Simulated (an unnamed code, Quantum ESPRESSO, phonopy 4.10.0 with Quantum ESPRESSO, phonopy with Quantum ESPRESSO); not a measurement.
# NaAl (Pm-3m): converging finite-displacement phonons, part 2 of 2

Aim: how the phonons of NaAl (Pm-3m) from displaced cells move with one setting.

Quantum ESPRESSO 7.5; DFT PBE, scalar-relativistic, plane waves, SSSP efficiency pseudopotentials (first level; the others are named where they enter).

So far, highest optical zone-centre mode (no LO-TO term) (cm⁻¹): step 5 (force constants by phonopy, shift 0.02 Å) 215; step 7 (displacement 0.001 Å) 215.

The structure was built from a prototype and need not be the compound's stable phase.

**10. From forces to phonons, shift 0.005 Å**

Input file phonons.py:

```python
import numpy as np
import phonopy

ph = phonopy.load('phonopy_disp.yaml', produce_fc=False, is_nac=False)
f = np.load('forces.npy')
ph.forces = f - f.mean(axis=1, keepdims=True)
ph.produce_force_constants()
ph.symmetrize_force_constants()
ph.run_qpoints([[0, 0, 0]])
print('THz', np.round(ph.qpoints.frequencies[0], 3))
ph.set_irreps([0, 0, 0], degeneracy_tolerance=0.05)
ph.show_irreps()
```

Launch:

```console
> python phonons.py
```

The log of the run:

```text
THz [-0.   -0.   -0.    6.44  6.44  6.44]

-------------------------------
  Irreducible representations
-------------------------------
q-point: [0. 0. 0.]
Point group: m-3m
Point group at q-point: m-3m

Original rotation matrices:

     1         2         3         4         5         6
 --------  --------  --------  --------  --------  --------
  1  0  0  -1  0  0   0 -1  0   0  1  0  -1  0  0   1  0  0
  0  1  0   0 -1  0   1  0  0  -1  0  0   0 -1  0   0  1  0
  0  0  1   0  0 -1   0  0  1   0  0 -1   0  0  1   0  0 -1

     7         8         9        10        11        12
 --------  --------  --------  --------  --------  --------
[...]
13        14        15        16        17        18
 --------  --------  --------  --------  --------  --------
[...]
37        38        39        40        41        42
[...]
43        44        45        46        47        48
[...]
Transformation matrix:

 1.000  0.000  0.000
 0.000  1.000  0.000
 0.000  0.000  1.000

Rotation matrices after transformation matrix:

[...]
C4        S4       C4^2       sgh       C2        sgd
[...]
C4^2       sgh       C2        sgd       C3        S6
[...]
C2        sgd       C3        S6        C4        S4
[...]
C3        S6        C2        sgd       C3        S6
[...]
C4        S4        C3        S6        C4        S4
[...]
C3        S6        C2        sgd       C3        S6
 --------  --------  --------  --------  --------  --------
[...]
C2        sgd       C3        S6        C4        S4
 --------  --------  --------  --------  --------  --------
[...]
0  0 -1   0  0  1   0  0 -1   0  0  1   0  0 -1   0  0  1
  0 -1  0   0  1  0  -1  0  0   1  0  0   0  1  0   0 -1  0

Character table:

  1 (  -0.000): T1u
    ( 3,   0.0) ( 3, 180.0) ( 1,   0.0) ( 1, 180.0) ( 1, 180.0) ( 1,   0.0)
    ( 1,   0.0) ( 1, 180.0) ( 1, 180.0) ( 1,   0.0) ( 1, 180.0) ( 1,   0.0)
    ( 1, 180.0) ( 1,   0.0) ( 1, 180.0) ( 1,   0.0) ( 0,   0.0) ( 0,   0.0)
[...]
4 (   6.440): T1u
[...]
( 0,   0.0) ( 0,   0.0) ( 1, 180.0) ( 1,   0.0) ( 0,   0.0) ( 0,   0.0)
    ( 1, 180.0) ( 1,   0.0) ( 0,   0.0) ( 0,   0.0) ( 1,   0.0) ( 1, 180.0)
```

The highest optical mode goes from 214.8 cm⁻¹ in the first run to 214.8 cm⁻¹ in the same cell.

**11. The two compared: Quantum ESPRESSO PBE SSSP efficiency 60 (own cell), shift 0.02 A and Quantum ESPRESSO PBE SSSP efficiency 60, shift 0.005 A**

Modes are paired by rank here, not by symmetry.

Mode numbers are those of the first run; the acoustic modes at Γ are left out. Frequencies side by side, by row:

```tsv
q (reciprocal lattice)	mode	Quantum ESPRESSO PBE SSSP efficiency 60 (own cell), shift 0.02 A (cm⁻¹)	Quantum ESPRESSO PBE SSSP efficiency 60, shift 0.005 A (cm⁻¹)
0 0 0	4	214.8	214.8
0 0 0	5	214.8	214.8
0 0 0	6	214.8	214.8
```

The largest difference on the solved modes is 0.01 cm⁻¹, 0.0047 % of the first level's highest frequency.

**12. Forces on displaced atoms, shift 0.05 Å**

Input file forces.py:

```python
import os
import numpy as np
from ase.io import read, write
from ase.calculators.espresso import Espresso, EspressoProfile
from glob import glob

def calculator(label):
    return Espresso(profile=EspressoProfile(command='mpirun -n 4 pw.x -nk 4', pseudo_dir=os.path.abspath('pseudo')), directory=label,
                    pseudopotentials={'Al': 'Al.upf', 'Na': 'Na.upf'}, kpts=(12, 12, 12),
                    input_data=dict(ecutwfc=60.0, ecutrho=480.0, occupations='smearing', smearing='fd', degauss=0.00735, conv_thr=1e-10,
                                    mixing_beta=0.7, electron_maxstep=200, tprnfor=True, tstress=False, disk_io='none'))

forces = []
for name in sorted(glob('POSCAR-*')):
    atoms = read(name, format='vasp')
    atoms.calc = calculator(name.replace('POSCAR', 'disp'))
    forces.append(atoms.get_forces())
    print(name, 'energy', round(atoms.get_potential_energy(), 6), 'eV  largest force', round(float(abs(forces[-1]).max()), 5), 'eV/A', flush=True)
np.save('forces.npy', np.array(forces))
```

Input file POSCAR:

```
Al Na
 1.0000000000000000
     3.6174168000000000    0.0000000000000000    0.0000000000000000
     0.0000000000000000    3.6174168000000000    0.0000000000000000
     0.0000000000000000    0.0000000000000000    3.6174168000000000
 Al  Na 
   1   1
Direct
  0.0000000000000000  0.0000000000000000  0.0000000000000000
  0.5000000000000000  0.5000000000000000  0.5000000000000000
```

Input file displace.py:

```python
import phonopy
from phonopy.interface.calculator import read_crystal_structure, write_supercells_with_displacements

cell, info = read_crystal_structure('POSCAR', interface_mode='vasp')
ph = phonopy.Phonopy(cell, supercell_matrix=[1, 1, 1], primitive_matrix='P')
ph.generate_displacements(distance=0.05)
write_supercells_with_displacements('vasp', ph.supercell, ph.supercells_with_displacements)
ph.save('phonopy_disp.yaml')
print(len(ph.supercells_with_displacements), 'displaced supercells of', len(ph.supercell), 'atoms')
```

Launch:

```console
> python displace.py
> python forces.py
```

The log of the run:

```text
POSCAR-001 energy -1834.041321 eV  largest force 0.10524 eV/A
POSCAR-002 energy -1834.041321 eV  largest force 0.10526 eV/A
```

The largest force component is 0.11 eV/Å.

**13. Force constants by phonopy, shift 0.05 Å**

phonons.py is that of step 10.

Launch:

```console
> python phonons.py
```

The log of the run:

```text
THz [-0.     0.     0.     6.438  6.438  6.438]

-------------------------------
  Irreducible representations
-------------------------------
q-point: [0. 0. 0.]
Point group: m-3m
Point group at q-point: m-3m

Original rotation matrices:

     1         2         3         4         5         6
 --------  --------  --------  --------  --------  --------
  1  0  0  -1  0  0   0 -1  0   0  1  0  -1  0  0   1  0  0
  0  1  0   0 -1  0   1  0  0  -1  0  0   0 -1  0   0  1  0
  0  0  1   0  0 -1   0  0  1   0  0 -1   0  0  1   0  0 -1

     7         8         9        10        11        12
 --------  --------  --------  --------  --------  --------
[...]
13        14        15        16        17        18
 --------  --------  --------  --------  --------  --------
[...]
37        38        39        40        41        42
[...]
43        44        45        46        47        48
[...]
Transformation matrix:

 1.000  0.000  0.000
 0.000  1.000  0.000
 0.000  0.000  1.000

[...]
C4        S4       C4^2       sgh       C2        sgd
[...]
C4^2       sgh       C2        sgd       C3        S6
[...]
C2        sgd       C3        S6        C4        S4
[...]
C3        S6        C2        sgd       C3        S6
[...]
C4        S4        C3        S6        C4        S4
[...]
C3        S6        C2        sgd       C3        S6
 --------  --------  --------  --------  --------  --------
[...]
C2        sgd       C3        S6        C4        S4
 --------  --------  --------  --------  --------  --------
[...]
0  0 -1   0  0  1   0  0 -1   0  0  1   0  0 -1   0  0  1
  0 -1  0   0  1  0  -1  0  0   1  0  0   0  1  0   0 -1  0

Character table:

  1 (  -0.000): T1u
    ( 3,   0.0) ( 3, 180.0) ( 1,   0.0) ( 1, 180.0) ( 1, 180.0) ( 1,   0.0)
    ( 1,   0.0) ( 1, 180.0) ( 1, 180.0) ( 1,   0.0) ( 1, 180.0) ( 1,   0.0)
    ( 1, 180.0) ( 1,   0.0) ( 1, 180.0) ( 1,   0.0) ( 0,   0.0) ( 0,   0.0)
[...]
4 (   6.438): T1u
[...]
( 0,   0.0) ( 0,   0.0) ( 1, 180.0) ( 1,   0.0) ( 0,   0.0) ( 0,   0.0)
    ( 1, 180.0) ( 1,   0.0) ( 0,   0.0) ( 0,   0.0) ( 1,   0.0) ( 1, 180.0)
```

The highest optical mode goes from 214.8 cm⁻¹ in the first run to 214.7 cm⁻¹ in the same cell.

**14. Side by side: Quantum ESPRESSO PBE SSSP efficiency 60 (own cell), shift 0.02 A and Quantum ESPRESSO PBE SSSP efficiency 60, shift 0.05 A**

Modes are paired by rank here, not by symmetry.

Numbers from this step:

```
root-mean-square difference : 0.08 cm⁻¹
largest difference          : 0.08 cm⁻¹
```

Mode numbers are those of the first run; the acoustic modes at Γ are left out. Frequencies side by side, by row:

```tsv
q (reciprocal lattice)	mode	Quantum ESPRESSO PBE SSSP efficiency 60 (own cell), shift 0.02 A (cm⁻¹)	Quantum ESPRESSO PBE SSSP efficiency 60, shift 0.05 A (cm⁻¹)
0 0 0	4	214.8	214.7
0 0 0	5	214.8	214.7
0 0 0	6	214.8	214.7
```

The largest difference on the solved modes is 0.08 cm⁻¹, 0.037 % of the first level's highest frequency.

**15. Forces on displaced atoms, shift 0.1 Å**

forces.py is that of step 12.

POSCAR is that of step 12.

Edit displace.py of step 12 so:

```diff
@@ -5,3 +5,3 @@
 ph = phonopy.Phonopy(cell, supercell_matrix=[1, 1, 1], primitive_matrix='P')
-ph.generate_displacements(distance=0.05)
+ph.generate_displacements(distance=0.1)
 write_supercells_with_displacements('vasp', ph.supercell, ph.supercells_with_displacements)
```

Launch:

```console
> python displace.py
> python forces.py
```

The log of the run:

```text
POSCAR-001 energy -1834.033436 eV  largest force 0.20996 eV/A
POSCAR-002 energy -1834.033436 eV  largest force 0.20998 eV/A
```

The largest force component is 0.21 eV/Å.

**16. Force constants by phonopy, shift 0.1 Å**

phonons.py is that of step 13.

Launch:

```console
> python phonons.py
```

The log of the run:

```text
THz [-0.   -0.   -0.    6.43  6.43  6.43]

-------------------------------
  Irreducible representations
-------------------------------
q-point: [0. 0. 0.]
Point group: m-3m
Point group at q-point: m-3m

Original rotation matrices:

     1         2         3         4         5         6
 --------  --------  --------  --------  --------  --------
  1  0  0  -1  0  0   0 -1  0   0  1  0  -1  0  0   1  0  0
  0  1  0   0 -1  0   1  0  0  -1  0  0   0 -1  0   0  1  0
  0  0  1   0  0 -1   0  0  1   0  0 -1   0  0  1   0  0 -1

     7         8         9        10        11        12
 --------  --------  --------  --------  --------  --------
[...]
13        14        15        16        17        18
 --------  --------  --------  --------  --------  --------
[...]
37        38        39        40        41        42
[...]
43        44        45        46        47        48
[...]
Transformation matrix:

 1.000  0.000  0.000
 0.000  1.000  0.000
 0.000  0.000  1.000

Rotation matrices after transformation matrix:

[...]
C4        S4       C4^2       sgh       C2        sgd
[...]
C4^2       sgh       C2        sgd       C3        S6
[...]
C2        sgd       C3        S6        C4        S4
[...]
C3        S6        C2        sgd       C3        S6
[...]
C4        S4        C3        S6        C4        S4
[...]
C3        S6        C2        sgd       C3        S6
 --------  --------  --------  --------  --------  --------
[...]
C2        sgd       C3        S6        C4        S4
 --------  --------  --------  --------  --------  --------
[...]
0  0 -1   0  0  1   0  0 -1   0  0  1   0  0 -1   0  0  1
  0 -1  0   0  1  0  -1  0  0   1  0  0   0  1  0   0 -1  0

Character table:

  1 (  -0.000): T1u
    ( 3,   0.0) ( 3, 180.0) ( 1,   0.0) ( 1, 180.0) ( 1, 180.0) ( 1,   0.0)
    ( 1,   0.0) ( 1, 180.0) ( 1, 180.0) ( 1,   0.0) ( 1, 180.0) ( 1,   0.0)
    ( 1, 180.0) ( 1,   0.0) ( 1, 180.0) ( 1,   0.0) ( 0,   0.0) ( 0,   0.0)
[...]
4 (   6.430): T1u
[...]
( 0,   0.0) ( 0,   0.0) ( 1, 180.0) ( 1,   0.0) ( 0,   0.0) ( 0,   0.0)
    ( 1, 180.0) ( 1,   0.0) ( 0,   0.0) ( 0,   0.0) ( 1,   0.0) ( 1, 180.0)
```

The highest optical mode goes from 214.8 cm⁻¹ in the first run to 214.5 cm⁻¹ in the same cell.

**17. Side by side: Quantum ESPRESSO PBE SSSP efficiency 60 (own cell), shift 0.02 A and Quantum ESPRESSO PBE SSSP efficiency 60, shift 0.1 A**

Modes are paired by rank here, not by symmetry.

Worked out from the results:

- root-mean-square difference: 0.35 cm⁻¹
- largest difference: 0.35 cm⁻¹

Mode numbers are those of the first run; the acoustic modes at Γ are left out. Frequencies side by side, by row:

```tsv
q (reciprocal lattice)	mode	Quantum ESPRESSO PBE SSSP efficiency 60 (own cell), shift 0.02 A (cm⁻¹)	Quantum ESPRESSO PBE SSSP efficiency 60, shift 0.1 A (cm⁻¹)
0 0 0	4	214.8	214.5
0 0 0	5	214.8	214.5
0 0 0	6	214.8	214.5
```

The largest difference on the solved modes is 0.35 cm⁻¹, 0.16 % of the first level's highest frequency.

**18. Forces on displaced atoms, shift 0.2 Å**

forces.py is that of step 15.

POSCAR is that of step 15.

Edit displace.py of step 15 so:

```diff
@@ -5,3 +5,3 @@
 ph = phonopy.Phonopy(cell, supercell_matrix=[1, 1, 1], primitive_matrix='P')
-ph.generate_displacements(distance=0.1)
+ph.generate_displacements(distance=0.2)
 write_supercells_with_displacements('vasp', ph.supercell, ph.supercells_with_displacements)
```

Launch:

```console
> python displace.py
> python forces.py
```

The log of the run:

```text
POSCAR-001 energy -1834.002084 eV  largest force 0.416 eV/A
POSCAR-002 energy -1834.002084 eV  largest force 0.41598 eV/A
```

The largest force component is 0.42 eV/Å.

**19. Force constants by phonopy, shift 0.2 Å**

phonons.py is that of step 16.

Launch:

```console
> python phonons.py
```

The log of the run:

```text
THz [-0.    -0.     0.     6.399  6.399  6.399]

-------------------------------
  Irreducible representations
-------------------------------
q-point: [0. 0. 0.]
Point group: m-3m
Point group at q-point: m-3m

Original rotation matrices:

     1         2         3         4         5         6
 --------  --------  --------  --------  --------  --------
  1  0  0  -1  0  0   0 -1  0   0  1  0  -1  0  0   1  0  0
  0  1  0   0 -1  0   1  0  0  -1  0  0   0 -1  0   0  1  0
  0  0  1   0  0 -1   0  0  1   0  0 -1   0  0  1   0  0 -1

     7         8         9        10        11        12
 --------  --------  --------  --------  --------  --------
[...]
13        14        15        16        17        18
 --------  --------  --------  --------  --------  --------
[...]
37        38        39        40        41        42
[...]
43        44        45        46        47        48
[...]
Transformation matrix:

 1.000  0.000  0.000
 0.000  1.000  0.000
 0.000  0.000  1.000

[...]
C4        S4       C4^2       sgh       C2        sgd
[...]
C4^2       sgh       C2        sgd       C3        S6
[...]
C2        sgd       C3        S6        C4        S4
[...]
C3        S6        C2        sgd       C3        S6
[...]
C4        S4        C3        S6        C4        S4
[...]
C3        S6        C2        sgd       C3        S6
 --------  --------  --------  --------  --------  --------
[...]
C2        sgd       C3        S6        C4        S4
 --------  --------  --------  --------  --------  --------
[...]
0  0 -1   0  0  1   0  0 -1   0  0  1   0  0 -1   0  0  1
  0 -1  0   0  1  0  -1  0  0   1  0  0   0  1  0   0 -1  0

Character table:

  1 (  -0.000): T1u
    ( 3,   0.0) ( 3, 180.0) ( 1,   0.0) ( 1, 180.0) ( 1, 180.0) ( 1,   0.0)
    ( 1,   0.0) ( 1, 180.0) ( 1, 180.0) ( 1,   0.0) ( 1, 180.0) ( 1,   0.0)
    ( 1, 180.0) ( 1,   0.0) ( 1, 180.0) ( 1,   0.0) ( 0,   0.0) ( 0,   0.0)
[...]
4 (   6.399): T1u
[...]
( 0,   0.0) ( 0,   0.0) ( 1, 180.0) ( 1,   0.0) ( 0,   0.0) ( 0,   0.0)
    ( 1, 180.0) ( 1,   0.0) ( 0,   0.0) ( 0,   0.0) ( 1,   0.0) ( 1, 180.0)
```

The highest optical mode goes from 214.8 cm⁻¹ in the first run to 213.5 cm⁻¹ in the same cell.

**20. The two compared: Quantum ESPRESSO PBE SSSP efficiency 60 (own cell), shift 0.02 A and Quantum ESPRESSO PBE SSSP efficiency 60, shift 0.2 A**

Modes are paired by rank here, not by symmetry.

Numbers from this step:

| Item | Value |
| --- | --- |
| root-mean-square difference | 1.36 cm⁻¹ |
| largest difference | 1.36 cm⁻¹ |

Mode numbers are those of the first run; the acoustic modes at Γ are left out. Frequencies side by side, by row:

```tsv
q (reciprocal lattice)	mode	Quantum ESPRESSO PBE SSSP efficiency 60 (own cell), shift 0.02 A (cm⁻¹)	Quantum ESPRESSO PBE SSSP efficiency 60, shift 0.2 A (cm⁻¹)
0 0 0	4	214.8	213.5
0 0 0	5	214.8	213.5
0 0 0	6	214.8	213.5
```

The largest difference on the solved modes is 1.36 cm⁻¹, 0.63 % of the first level's highest frequency.

**21. All levels side by side**

Results are set side by side.

Optical modes at the zone centre, no LO-TO term. Levels:

```tsv
level	volume (Å³/atom)	highest (cm⁻¹)	median (cm⁻¹)	lowest optical (cm⁻¹)	imaginary modes
Quantum ESPRESSO PBE SSSP efficiency 60 (own cell), shift 0.02 A	23.67	214.8	214.8	214.8	0
Quantum ESPRESSO PBE SSSP efficiency 60, shift 0.001 A	23.67	214.8	214.8	214.8	0
Quantum ESPRESSO PBE SSSP efficiency 60, shift 0.005 A	23.67	214.8	214.8	214.8	0
Quantum ESPRESSO PBE SSSP efficiency 60, shift 0.05 A	23.67	214.7	214.7	214.7	0
Quantum ESPRESSO PBE SSSP efficiency 60, shift 0.1 A	23.67	214.5	214.5	214.5	0
Quantum ESPRESSO PBE SSSP efficiency 60, shift 0.2 A	23.67	213.5	213.5	213.5	0
```

The highest mode spans 213.5 to 214.8 cm⁻¹ over the rows.

**22. Results**

```
space group after relaxation                                                                      : Pm-3m
highest and lowest optical mode, Quantum ESPRESSO PBE SSSP efficiency 60 (own cell), shift 0.02 A : 215 and 215 cm⁻¹
highest and lowest optical mode, Quantum ESPRESSO PBE SSSP efficiency 60, shift 0.001 A           : 215 and 215 cm⁻¹
highest and lowest optical mode, Quantum ESPRESSO PBE SSSP efficiency 60, shift 0.005 A           : 215 and 215 cm⁻¹
highest and lowest optical mode, Quantum ESPRESSO PBE SSSP efficiency 60, shift 0.05 A            : 215 and 215 cm⁻¹
highest and lowest optical mode, Quantum ESPRESSO PBE SSSP efficiency 60, shift 0.1 A             : 214 and 214 cm⁻¹
highest and lowest optical mode, Quantum ESPRESSO PBE SSSP efficiency 60, shift 0.2 A             : 214 and 214 cm⁻¹
highest optical zone-centre mode (no LO-TO term) (first level)                                    : 214.8 cm⁻¹
```

**Reading.** Of the settings tried, shift 0.001 Å, shift 0.005 Å, shift 0.05 Å, shift 0.1 Å and shift 0.2 Å hold all modes within 2 cm⁻¹ of the first run, whose highest mode lies at 215 cm⁻¹. With Quantum ESPRESSO PBE the optical modes of NaAl at the zone centre lie at 215 cm⁻¹, so it is stable at Γ. The rows at large shifts hold anharmonic terms. No row of the table has an imaginary mode at the zone centre; other wavevectors were not solved. Against the first run, shift 0.001 Å comes nearest (0.0 cm⁻¹ at most) and shift 0.2 Å is farthest (1.4 cm⁻¹). The first run is the reference of this series, not a converged limit; all members share its relaxed cell. Only the limit of small shifts gives harmonic frequencies; anharmonic terms grow as the square of the shift, soonest in soft modes. Linewidths and thermal expansion are left out. In a metal the frequencies hang on the k mesh and the smearing, most of all near Kohn anomalies. The structure is a hypothetical one, built on a prototype.

[Host names and launcher messages were left out of these logs when they were recorded.]

[Logs are printed without paths, hosts, clocks, repeated set-up lines and the standing remarks that a program may print on its own settings, such as how far it seeks lower states.]

[Hosts, paths, dates, database ids (printed as entryN), source tags and the programs' standing remarks are cut or masked in the printed files.]
